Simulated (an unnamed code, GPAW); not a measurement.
**La/Au(100): simulated STM images**

What would a tunnelling microscope show on La/Au(100)?

Main program and level: GPAW 26.7.0 and the unnamed code; unnamed-code plane waves; slab in vacuum with a dipole correction, relaxation; PAW set soft_1, in the first sound run; inputs show where later runs differ.

### 1. The structure

The cell holds 18 atoms: 16 Au and 2 La. Cell: a = 5.770 Å, b = 5.770 Å, c = 27.088 Å, α = 90.0°, β = 90.0°, γ = 90.0°. Vacuum lies along c.

### 2. Relaxing the atoms

Forces are removed first; all later runs use this geometry. The lowest 12 atoms are held at bulk positions and keep their forces.

The input, input.yaml:

```yaml
crystal:
  lattice:
    - [5.7699913345, 0.0, 0.0]
    - [0.0, 5.7699913345, 0.0]
    - [0.0, 0.0, 27.0880300285]
  atoms:
    - { symbol: Au, position: [0.25, 0.25, 0.3322500747] }
    - { symbol: Au, position: [0.0, 0.0, 0.4075600916] }
    - { symbol: Au, position: [0.25, 0.25, 0.4828701085] }
    - { symbol: Au, position: [0.0, 0.0, 0.5581801255] }
    - { symbol: Au, position: [0.25, 0.75, 0.3322500747] }
    - { symbol: Au, position: [0.0, 0.5, 0.4075600916] }
    - { symbol: Au, position: [0.25, 0.75, 0.4828701085] }
    - { symbol: Au, position: [0.0, 0.5, 0.5581801255] }
    - { symbol: Au, position: [0.75, 0.25, 0.3322500747] }
    - { symbol: Au, position: [0.5, 0.0, 0.4075600916] }
    - { symbol: Au, position: [0.75, 0.25, 0.4828701085] }
    - { symbol: Au, position: [0.5, 0.0, 0.5581801255] }
    - { symbol: Au, position: [0.75, 0.75, 0.3322500747] }
    - { symbol: Au, position: [0.5, 0.5, 0.4075600916] }
    - { symbol: Au, position: [0.75, 0.75, 0.4828701085] }
    - { symbol: Au, position: [0.5, 0.5, 0.5581801255] }
    - { symbol: La, position: [0.25, 0.25, 0.6677499253] }
    - { symbol: La, position: [0.75, 0.75, 0.6677499253] }
kpoints:
  mp_grid: { grid: [6, 6, 1] }
hamiltonian:
  xc: pbe
  pseudopotentials: { kind: paw, paw: { folder: soft_1 } }
scf:
  occupations: { method: fermi_dirac, width: 0.1 }
efield:
  axis: 3
  dipole_correction: true
  ramp_width: 0.05
relax:
  f_tol: 0.02
  max_steps: 60
  constraints: [{ sites: [0, 1, 2, 4, 5, 6, 8, 9, 10, 12, 13, 14] }]
output:
  write_potential: true
  write_density: true
  volumetric_format: npy
```

Command:

```console
$ dft run input.yaml --threads 4 --pin off --max-ram 8192MiB --backend cpu --events-out ev --progress --plain --runs-dir out
```

Numbers of over 12 decimals in the logs are rounded to 6 here.

Log:

```text
Engine: dft, aarch64-unknown-linux-gnu
Pseudopotentials: kind: paw
Pseudopotential: Au, paw, valence charge 19, recommended cutoff 420 eV (normal), soft_1/Au.paw
Pseudopotential: La, paw, valence charge 11, recommended cutoff 420 eV (normal), soft_1/La.paw
Functional definition: PBE
  parameter kappa = 0.804
  parameter beta = 0.066725
  exchange = pbe_x(kappa = kappa, mu = beta*pi^2/3)
  correlation = pbe_c(beta = beta)
Crystal: 18 atoms, lattice volume = 901.836 Å³
Basis set: ecut = 420 eV, 17711 PW (Γ), exchange–correlation on 80×80×384 points (8 copies of the dense FFT grid, shifted against one another)
Bands: 196, of which v1, the nominal top of the filled ones, is band 163 counted from 1 (162 counted from 0)
Symmetry: 16 space group operations
Space group: P4mm (ITA 99), of the structure as read, at distance tolerance 9.7e-5 Å
k-points: 10 of 36
Non-local potential: Au, projectors of the file, l = 0: 3, l = 1: 2, l = 2: 2, l = 3: 1
Non-local potential: La, projectors of the file, l = 0: 3, l = 1: 2, l = 2: 2, l = 3: 3
PAW form: soft (Blöchl's): semilocal exchange-correlation on the pseudo side does not see the compensation charge
PAW one-centre angular grid: Au, 590 points (default); XC on 64 Gauss nodes
PAW one-centre angular grid: La, 590 points (default); XC on 64 Gauss nodes
Initial density: superposition of atomic densities (neutral atoms: chi_scale 0, normalization atom)
Initial wavefunctions: pseudopotential atomic-orbital guess
Functional: x = pbe(κ = 0.804, μ = 0.219515), c = pbe(β = 0.066725)
SCF iter   1: F=—  HF=-222922.004856 eV  |F-HF|=—  |Δ(HF+E_count)|=         —  Δρ=4.23e-2  dr2=4.60e1  ethr=3.10e-3  p=0.000 e·Å  D=4.85e-7 V/Å  ΔV_dip=-0.00 eV  dr2_dipole=5.21e0  V_vac-E_F(+/−)=4.51/4.51 eV  ⟨swp⟩=7.1  Hψ=7528  notcnv=0
efield: sawtooth ramp at fractional position 0.9750 (placed from the atoms, in the widest stretch of the axis that holds none; the zero of the levels goes with the place), width 0.0500; the density the first Hamiltonian is built on has a dipole p = 0.000 e·Å; the dipole correction subtracts the counter field D = 4.85e-7 V/Å, which shifts the + side's vacuum level by -0.00 eV against the − side's; the planar-averaged density in the ramp window peaks in size at 1.4e-6 e/Å³
preconditioner: auto → LDOS  [metal: Δε(μ)=0.034 eV  Ē_g=5.697 eV  σ=0.100 eV  W_gap=0.09  n_scr=174 (ndim 8)  ℏωp=17.2 eV  f_vac=0.532  D(μ)=10.53/eV (n_scr^D=48)  β→1.0]
SCF iter   2: F=—  HF=-222921.292531 eV  |F-HF|=—  |Δ(HF+E_count)|=   7.12e-1  Δρ=4.43e-2  dr2=1.89e1  ethr=3.10e-3  p=0.486 e·Å  D=9.75e-2 V/Å  ΔV_dip=-2.64 eV  dr2_dipole=9.21e-1  V_vac-E_F(+/−)=2.80/5.44 eV  ⟨swp⟩=3.3  Hψ=5249  notcnv=0  defer=2
SCF iter   3: F=—  HF=-222916.495743 eV  |F-HF|=—  |Δ(HF+E_count)|=    4.80e0  Δρ=5.46e-3  dr2=1.05e0  ethr=3.10e-3  p=0.337 e·Å  D=6.75e-2 V/Å  ΔV_dip=-1.83 eV  dr2_dipole=2.31e-1  V_vac-E_F(+/−)=3.28/5.11 eV  ⟨swp⟩=2.5  Hψ=4149  notcnv=0  defer=6
SCF iter   4: F=—  HF=-222916.432160 eV  |F-HF|=—  |Δ(HF+E_count)|=   6.36e-2  Δρ=1.44e-3  dr2=1.52e-1  ethr=3.24e-4  p=0.384 e·Å  D=7.71e-2 V/Å  ΔV_dip=-2.09 eV  dr2_dipole=3.64e-2  V_vac-E_F(+/−)=3.00/5.09 eV  ⟨swp⟩=2.4  Hψ=3401  notcnv=0  defer=1
SCF iter   5: F=—  HF=-222916.427637 eV  |F-HF|=—  |Δ(HF+E_count)|=   4.52e-3  Δρ=1.13e-3  dr2=3.71e-2  ethr=4.67e-5  p=0.400 e·Å  D=8.02e-2 V/Å  ΔV_dip=-2.17 eV  dr2_dipole=1.13e-2  V_vac-E_F(+/−)=2.94/5.11 eV  ⟨swp⟩=2.1  Hψ=3112  notcnv=0  defer=1
SCF iter   6: F=—  HF=-222916.425963 eV  |F-HF|=—  |Δ(HF+E_count)|=   1.67e-3  Δρ=3.70e-4  dr2=4.34e-3  ethr=1.14e-5  p=0.406 e·Å  D=8.14e-2 V/Å  ΔV_dip=-2.20 eV  dr2_dipole=8.99e-4  V_vac-E_F(+/−)=2.89/5.09 eV  ⟨swp⟩=1.9  Hψ=2263  notcnv=0  defer=1
SCF iter   7: F=—  HF=-222916.426267 eV  |F-HF|=—  |Δ(HF+E_count)|=   3.05e-4  Δρ=1.96e-4  dr2=5.57e-4  ethr=1.33e-6  p=0.408 e·Å  D=8.19e-2 V/Å  ΔV_dip=-2.22 eV  dr2_dipole=9.75e-7  V_vac-E_F(+/−)=2.88/5.10 eV  ⟨swp⟩=2.0  Hψ=3050  notcnv=0  defer=1
SCF iter   8: F=—  HF=-222916.426247 eV  |F-HF|=—  |Δ(HF+E_count)|=   2.07e-5  Δρ=5.17e-5  dr2=4.61e-5  ethr=1.71e-7  p=0.407 e·Å  D=8.17e-2 V/Å  ΔV_dip=-2.21 eV  dr2_dipole=1.18e-5  V_vac-E_F(+/−)=2.88/5.09 eV  ⟨swp⟩=2.0  Hψ=2892  notcnv=0  defer=1
SCF iter   9: F=-222916.426257 eV  HF=-222916.426257 eV  |F-HF|=5.83e-7  |Δ(HF+E_count)|=   1.00e-5  Δρ=1.91e-5  dr2=6.61e-6  ethr=3.07e-9  p=0.408 e·Å  D=8.18e-2 V/Å  ΔV_dip=-2.22 eV  dr2_dipole=6.64e-7  V_vac-E_F(+/−)=2.88/5.09 eV  ⟨swp⟩=12.3  Hψ=19445  notcnv=0
SCF 1 converged in 9 iterations: F = -222916.426257 eV  dr2 = 6.61e-6
  greatest PAW one-centre occupation: 1.000 electrons in one spin orbital (limit 2), on the Au atom at site 15 (counted from 0), in its partial waves of l = 0
relax step   1: F+E_penalty+E_count = -222916.42625736 eV  Δ(F+E_penalty+E_count) = +0.000e0 eV  max|allowed force component| = 1.462e0 eV/Å  Δτ_max = 0.0000 Å  (9 SCF iters, dr2 threshold 1.00e-5 eV, accepted)
Initial density: handed on by an earlier stage of this run
Initial wavefunctions: those handed on with the density
iter 1 solved again at ethr=2.20e-4 eV; its pass at ethr=3.10e-3 eV (dr2=7.16e-1 eV) is discarded
SCF iter   1: F=—  HF=-222917.742469 eV  |F-HF|=—  |Δ(HF+E_count)|=         —  Δρ=6.30e-3  dr2=7.31e-1  ethr=2.20e-4  p=0.408 e·Å  D=8.18e-2 V/Å  ΔV_dip=-2.22 eV  dr2_dipole=5.50e-2  V_vac-E_F(+/−)=2.90/5.11 eV  ⟨swp⟩=1.1  Hψ=7721  notcnv=0
efield: sawtooth ramp at fractional position 0.9750 (handed on by an earlier solve), width 0.0500; the density the first Hamiltonian is built on has a dipole p = 0.408 e·Å; the dipole correction subtracts the counter field D = 8.18e-2 V/Å, which shifts the + side's vacuum level by -2.22 eV against the − side's; the planar-averaged density in the ramp window peaks in size at 3.5e-6 e/Å³
preconditioner: auto → LDOS  [metal: Δε(μ)=0.007 eV  Ē_g=6.127 eV  σ=0.100 eV  W_gap=0.02  n_scr=174 (ndim 8)  ℏωp=17.2 eV  f_vac=0.542  D(μ)=12.75/eV (n_scr^D=68)  β→1.0]
SCF iter   2: F=—  HF=-222917.644563 eV  |F-HF|=—  |Δ(HF+E_count)|=   9.79e-2  Δρ=3.82e-3  dr2=1.75e-1  ethr=2.20e-4  p=0.432 e·Å  D=8.67e-2 V/Å  ΔV_dip=-2.35 eV  dr2_dipole=3.70e-4  V_vac-E_F(+/−)=2.75/5.09 eV  ⟨swp⟩=3.0  Hψ=3320  notcnv=0
SCF iter   3: F=—  HF=-222917.632719 eV  |F-HF|=—  |Δ(HF+E_count)|=   1.18e-2  Δρ=1.41e-3  dr2=3.59e-2  ethr=5.38e-5  p=0.417 e·Å  D=8.36e-2 V/Å  ΔV_dip=-2.26 eV  dr2_dipole=9.95e-4  V_vac-E_F(+/−)=2.84/5.10 eV  ⟨swp⟩=2.2  Hψ=3834  notcnv=0
[...]
SCF iter   1: F=—  HF=-222918.187088 eV  |F-HF|=—  |Δ(HF+E_count)|=         —  Δρ=4.28e-4  dr2=6.26e-3  ethr=6.84e-6  p=0.403 e·Å  D=8.08e-2 V/Å  ΔV_dip=-2.19 eV  dr2_dipole=1.58e-3  V_vac-E_F(+/−)=2.89/5.08 eV  ⟨swp⟩=3.6  Hψ=3892  notcnv=0  defer=10
efield: sawtooth ramp at fractional position 0.9750 (handed on by an earlier solve), width 0.0500; the density the first Hamiltonian is built on has a dipole p = 0.403 e·Å; the dipole correction subtracts the counter field D = 8.08e-2 V/Å, which shifts the + side's vacuum level by -2.19 eV against the − side's; the planar-averaged density in the ramp window peaks in size at 3.2e-6 e/Å³
preconditioner: auto → LDOS  [metal: Δε(μ)=0.006 eV  Ē_g=6.410 eV  σ=0.100 eV  W_gap=0.01  n_scr=174 (ndim 8)  ℏωp=17.2 eV  f_vac=0.557  D(μ)=13.50/eV (n_scr^D=78)  β→1.0]
SCF iter   2: F=—  HF=-222918.186812 eV  |F-HF|=—  |Δ(HF+E_count)|=   2.77e-4  Δρ=2.88e-4  dr2=4.39e-3  ethr=1.92e-6  p=0.401 e·Å  D=8.05e-2 V/Å  ΔV_dip=-2.18 eV  dr2_dipole=7.30e-4  V_vac-E_F(+/−)=2.90/5.08 eV  ⟨swp⟩=2.1  Hψ=3197  notcnv=0  defer=9
SCF iter   3: F=—  HF=-222918.186487 eV  |F-HF|=—  |Δ(HF+E_count)|=   3.25e-4  Δρ=1.13e-4  dr2=3.29e-4  ethr=1.35e-6  p=0.402 e·Å  D=8.06e-2 V/Å  ΔV_dip=-2.18 eV  dr2_dipole=4.86e-5  V_vac-E_F(+/−)=2.89/5.08 eV  ⟨swp⟩=2.0  Hψ=2865  notcnv=0  defer=9
SCF iter   4: F=—  HF=-222918.186454 eV  |F-HF|=—  |Δ(HF+E_count)|=   3.23e-5  Δρ=3.83e-5  dr2=3.36e-5  ethr=1.01e-7  p=0.402 e·Å  D=8.07e-2 V/Å  ΔV_dip=-2.18 eV  dr2_dipole=3.51e-8  V_vac-E_F(+/−)=2.89/5.07 eV  ⟨swp⟩=2.3  Hψ=3504  notcnv=0  defer=9
SCF iter   5: F=—  HF=-222918.186610 eV  |F-HF|=—  |Δ(HF+E_count)|=   1.56e-4  Δρ=1.26e-5  dr2=5.44e-6  ethr=1.03e-8  p=0.402 e·Å  D=8.07e-2 V/Å  ΔV_dip=-2.19 eV  dr2_dipole=2.51e-8  V_vac-E_F(+/−)=2.89/5.07 eV  ⟨swp⟩=2.1  Hψ=2949  notcnv=0  defer=9
SCF iter   6: F=—  HF=-222918.186611 eV  |F-HF|=—  |Δ(HF+E_count)|=   1.20e-6  Δρ=6.44e-6  dr2=1.25e-6  ethr=1.67e-9  p=0.402 e·Å  D=8.07e-2 V/Å  ΔV_dip=-2.19 eV  dr2_dipole=1.19e-8  V_vac-E_F(+/−)=2.89/5.07 eV  ⟨swp⟩=2.0  Hψ=2906  notcnv=0  defer=9
SCF iter   7: F=—  HF=-222918.186611 eV  |F-HF|=—  |Δ(HF+E_count)|=   8.03e-9  Δρ=2.52e-6  dr2=1.80e-7  ethr=3.84e-10  p=0.403 e·Å  D=8.08e-2 V/Å  ΔV_dip=-2.19 eV  dr2_dipole=2.74e-9  V_vac-E_F(+/−)=2.89/5.07 eV  ⟨swp⟩=2.0  Hψ=2976  notcnv=0  defer=9
SCF iter   8: F=-222918.186611 eV  HF=-222918.186611 eV  |F-HF|=1.73e-8  |Δ(HF+E_count)|=   9.30e-8  Δρ=1.38e-6  dr2=5.59e-8  ethr=3.07e-11  p=0.403 e·Å  D=8.08e-2 V/Å  ΔV_dip=-2.19 eV  dr2_dipole=1.91e-9  V_vac-E_F(+/−)=2.89/5.07 eV  ⟨swp⟩=10.1  Hψ=14271  notcnv=0
SCF 6 converged in 8 iterations: F = -222918.186611 eV  dr2 = 5.59e-8
relax step   6: F+E_penalty+E_count = -222918.18661117 eV  Δ(F+E_penalty+E_count) = -4.905e-4 eV  max|allowed force component| = 1.420e-3 eV/Å  Δτ_max = 0.0132 Å  (8 SCF iters, accepted)
NSCF: frozen V_eff on 10 k-points
the band table was solved once a step of the walk had ended and its energy, with any forces and stress, was formed, with the checks that follow a solve (7321 applications of the Hamiltonian). They found nothing against the state; the energy, forces and stress were not computed again (output.eigenvalues in the input reference)
WARN: The output density's exchange-correlation potential varies sharply where the density is thin. Do not read a vacuum level from v_tot or v_xc, or from such a field of the output density. On a cell that repeats whose density bears no net charge and no dipole along the vacuum's axis use v_es (v_loc + v_h of the components); under efield.dipole_correction with no amplitude use v_es + v_field, which holds any externa [...]
SCF converged after 8 iterations
Free energy (F): -222918.186611 eV
Harris-Foulkes:  -222918.186611 eV  (|F-HF|=1.73e-8)
Internal energy: -222917.765501 eV  (E = F + TS)
E sigma→0 (E₀):  -222917.976056 eV
Entropy (-TS):   -0.421110 eV (-23.395 meV/atom)
Fermi energy:    4.758205 eV
Dipole field:    D = 0.080768 V/Å  (p = 0.402538 e·Å, saw-weighted, corrected)
Work function:   Φ+ = 2.8863 eV   Φ− = 5.0742 eV
Levels:          The Fermi level and band energies are counted from a zero that moves with the ramp; work functions are not
--- Per-component energies (eV) ---
  E_band       = -8335.149692
  E_kinetic    = 9611.068819
  E_local      = -597207.226378  (includes V_loc(G=0)·N_el)
  E_nonlocal   = 1739.625024
  E_hartree    = 294221.911592
  E_xc         = -3723.677158
  E_vxc        = -4463.766178  (∫ρ·V_xc dr)
  E_paw        = -166538.626452  (= ΣΔE_a)
  E_vpaw       = -6486.723645  (= ΣTr[D̂ρ^β])
  E_aug_tail   = 0.026596  (compensation charges beyond the density's cutoff)
  E_efield     = 0.016256  (sawtooth field / dipole correction)
  E_vefield    = 28.034465  (∫n·V_field dr)
  E_ewald      = 238979.116202
  E_smearing   = -0.421110  (= −TS)
  E_closure    = -0.000000  (closes the sum)
  Σ components = -222918.186611   (vs F -222918.186611, Δ=0.00e0)
--- Forces (eV/Å), atoms counted from 1 ---
  atom   1  Au     0.00000000     0.00000000    -0.36970382
  atom   2  Au     0.00000000     0.00000000    -0.08269939
  atom   3  Au     0.00000000     0.00000000     0.39855270
  atom   4  Au     0.00000000    -0.00000000    -0.00142023
  atom   5  Au    -0.00000000     0.00000000    -0.31019150
  atom   6  Au     0.00000000    -0.00000000    -0.08269939
  atom   7  Au     0.00000000     0.00000000     0.44861360
  atom   8  Au     0.00000000     0.00000000    -0.00142023
  atom   9  Au    -0.00000000     0.00000000    -0.31019150
  atom  10  Au     0.00000000    -0.00000000    -0.08269939
  atom  11  Au     0.00000000     0.00000000     0.44861360
  atom  12  Au     0.00000000     0.00000000    -0.00142023
  atom  13  Au     0.00000000     0.00000000    -0.36970382
  atom  14  Au     0.00000000     0.00000000    -0.08269939
  atom  15  Au     0.00000000     0.00000000     0.39855270
  atom  16  Au     0.00000000    -0.00000000    -0.00142023
  atom  17  La     0.00000000     0.00000000     0.00096218
  atom  18  La     0.00000000     0.00000000     0.00096218
  max |Σ_I F_I| component: 1.22e-5 eV/Å
--- Band table (eV; the first three rows and the last of 10) ---
  k-point 0: bands = [... 159 lower, 4.3079, 4.6399, 4.6464, 4.6527, 4.7415, 4.7804, 4.7804, 4.9254, ... 29 higher]
  k-point 1: bands = [... 159 lower, 4.3451, 4.5266, 4.7215, 4.7792, 4.7932, 4.8265, 4.8905, 5.2401, ... 29 higher]
  k-point 2: bands = [... 159 lower, 4.6074, 4.7443, 4.7546, 4.7589, 4.8977, 5.2019, 5.3132, 5.4272, ... 29 higher]
  k-point 9: bands = [... 159 lower, 2.8427, 3.9505, 3.9505, 4.1803, 4.1803, 5.2250, 5.2250, 5.2287, ... 29 higher]
--- Relaxed structure (6 steps of the walk, 6 accepted, 0 SCFs on fresh bases) ---
  F+E_penalty+E_count = -222918.18661117 eV   max|allowed force component| = 1.420e-3 eV/Å
  atoms:
    - { symbol: Au, position: [0.250000, 0.250000, 0.332250] }
    - { symbol: Au, position: [0.0, 0.0, 0.407560] }
    - { symbol: Au, position: [0.250000, 0.250000, 0.482870] }
    - { symbol: Au, position: [0, 0, 0.566063] }
    - { symbol: Au, position: [0.250000, 0.750000, 0.332250] }
    - { symbol: Au, position: [0.0, 0.500000, 0.407560] }
    - { symbol: Au, position: [0.250000, 0.750000, 0.482870] }
    - { symbol: Au, position: [0, 0.500000, 0.566063] }
    - { symbol: Au, position: [0.750000, 0.250000, 0.332250] }
    - { symbol: Au, position: [0.500000, 0.0, 0.407560] }
    - { symbol: Au, position: [0.750000, 0.250000, 0.482870] }
    - { symbol: Au, position: [0.500000, 0, 0.566063] }
    - { symbol: Au, position: [0.750000, 0.750000, 0.332250] }
    - { symbol: Au, position: [0.500000, 0.500000, 0.407560] }
    - { symbol: Au, position: [0.750000, 0.750000, 0.482870] }
    - { symbol: Au, position: [0.500000, 0.500000, 0.566063] }
    - { symbol: La, position: [0.250000, 0.250000, 0.648030] }
    - { symbol: La, position: [0.750000, 0.750000, 0.648030] }
```

Wall time 5.1 min (4 threads of Arm Neoverse V2, shared host); peak memory 3.7 GiB; 20 min of CPU time.

Relaxation path:

```tsv
step	energy less that of the first step (eV)	largest force component (eV/Å)
1	0.0000	1.4621
2	-1.2016	1.2532
3	-1.6717	0.5917
4	-1.7367	0.3368
5	-1.7599	0.0343
6	-1.7604	0.0014
```

Forces are held to the 16 operations that the run works with; a distortion that breaks them can't arise in this run.

The atoms that moved most (Å):

```tsv
atom	dx	dy	dz	length
La18	0.000	0.000	-0.534	0.534
La17	0.000	0.000	-0.534	0.534
Au4	0.000	0.000	0.214	0.214
Au8	0.000	0.000	0.214	0.214
Au16	0.000	0.000	0.214	0.214
Au12	0.000	0.000	0.214	0.214
```

Numbers from this step:

```yaml
free_energy: -222918.1866 eV
smearing_term_ts: 0.4211 eV
symmetry_operations: 16
upper_work_function: 2.886 eV
lower_work_function: 5.074 eV
dipole_along_the_normal: 0.4025 e·Å
dipole_field: 0.08077 V/Å
vacuum_level_above: 7.645 eV
vacuum_level_below: 9.832 eV
```

The electrostatic potential energy of an electron (with the applied field's), less the Fermi level, planar mean oscillates, so the rows of the table below give means over windows of 2.19 Å about each position, cut where the curve ends. Its maxima inside the range that stand out by 2 % of the span (Å: eV): 1.1: 5.07, 10.0: -1.54, 12.0: -1.90, 14.2: -0.0635, 16.4: -1.04. Its minima: 9.0: -13.5, 11.0: -14.0, 13.1: -13.9, 15.4: -14.0, 17.6: -8.14.

Table of electrostatic potential energy of an electron (with the applied field's), less the Fermi level, planar mean by z; means over each step:

```tsv
z (Å)	electrostatic potential energy of an electron (with the applied field's), less the Fermi level, planar mean (eV)
1.09	4.90
3.29	5.07
5.48	5.06
7.67	0.761
9.86	-8.60
12.05	-8.83
14.24	-7.23
16.43	-6.46
18.62	-2.51
20.81	2.70
23.00	2.88
25.19	2.89
```

The valence density, planar mean oscillates, so the rows of the table below give means over windows of 2.12 Å about each position, cut where the curve ends. Its maxima inside the range that stand out by 2 % of the span (Å: e/Å³): 9.0: 2.06, 11.0: 2.06, 13.1: 2.06, 15.4: 2.06, 17.5: 0.375. Its minima: 10.0: 0.346, 12.0: 0.355, 14.2: 0.248, 16.5: 0.222.

The valence density, planar mean by z; means over each step:

z (Å), valence density, planar mean (e/Å³) and a bar:
```
     3.18       0.00 
     5.30       0.00 
     7.42       0.14 ####
     9.54       1.11 ##############################
    11.66       1.13 ##############################
    13.78       1.00 ###########################
    15.90       0.99 ##########################
    18.02       0.24 ######
    20.14       0.01 
    22.26       0.00 
    24.38       0.00
```

The relaxation lowered the energy of the cell by 1.76 eV.

(Continued in part 2 of 3.)

[Logs are printed without paths, hosts, clocks, repeated set-up lines and the standing remarks that a program may print on its own settings, such as how far it seeks lower states.]

[Hosts, paths, dates, database ids (printed as entryN), source tags and the programs' standing remarks are cut or masked in the printed files.]
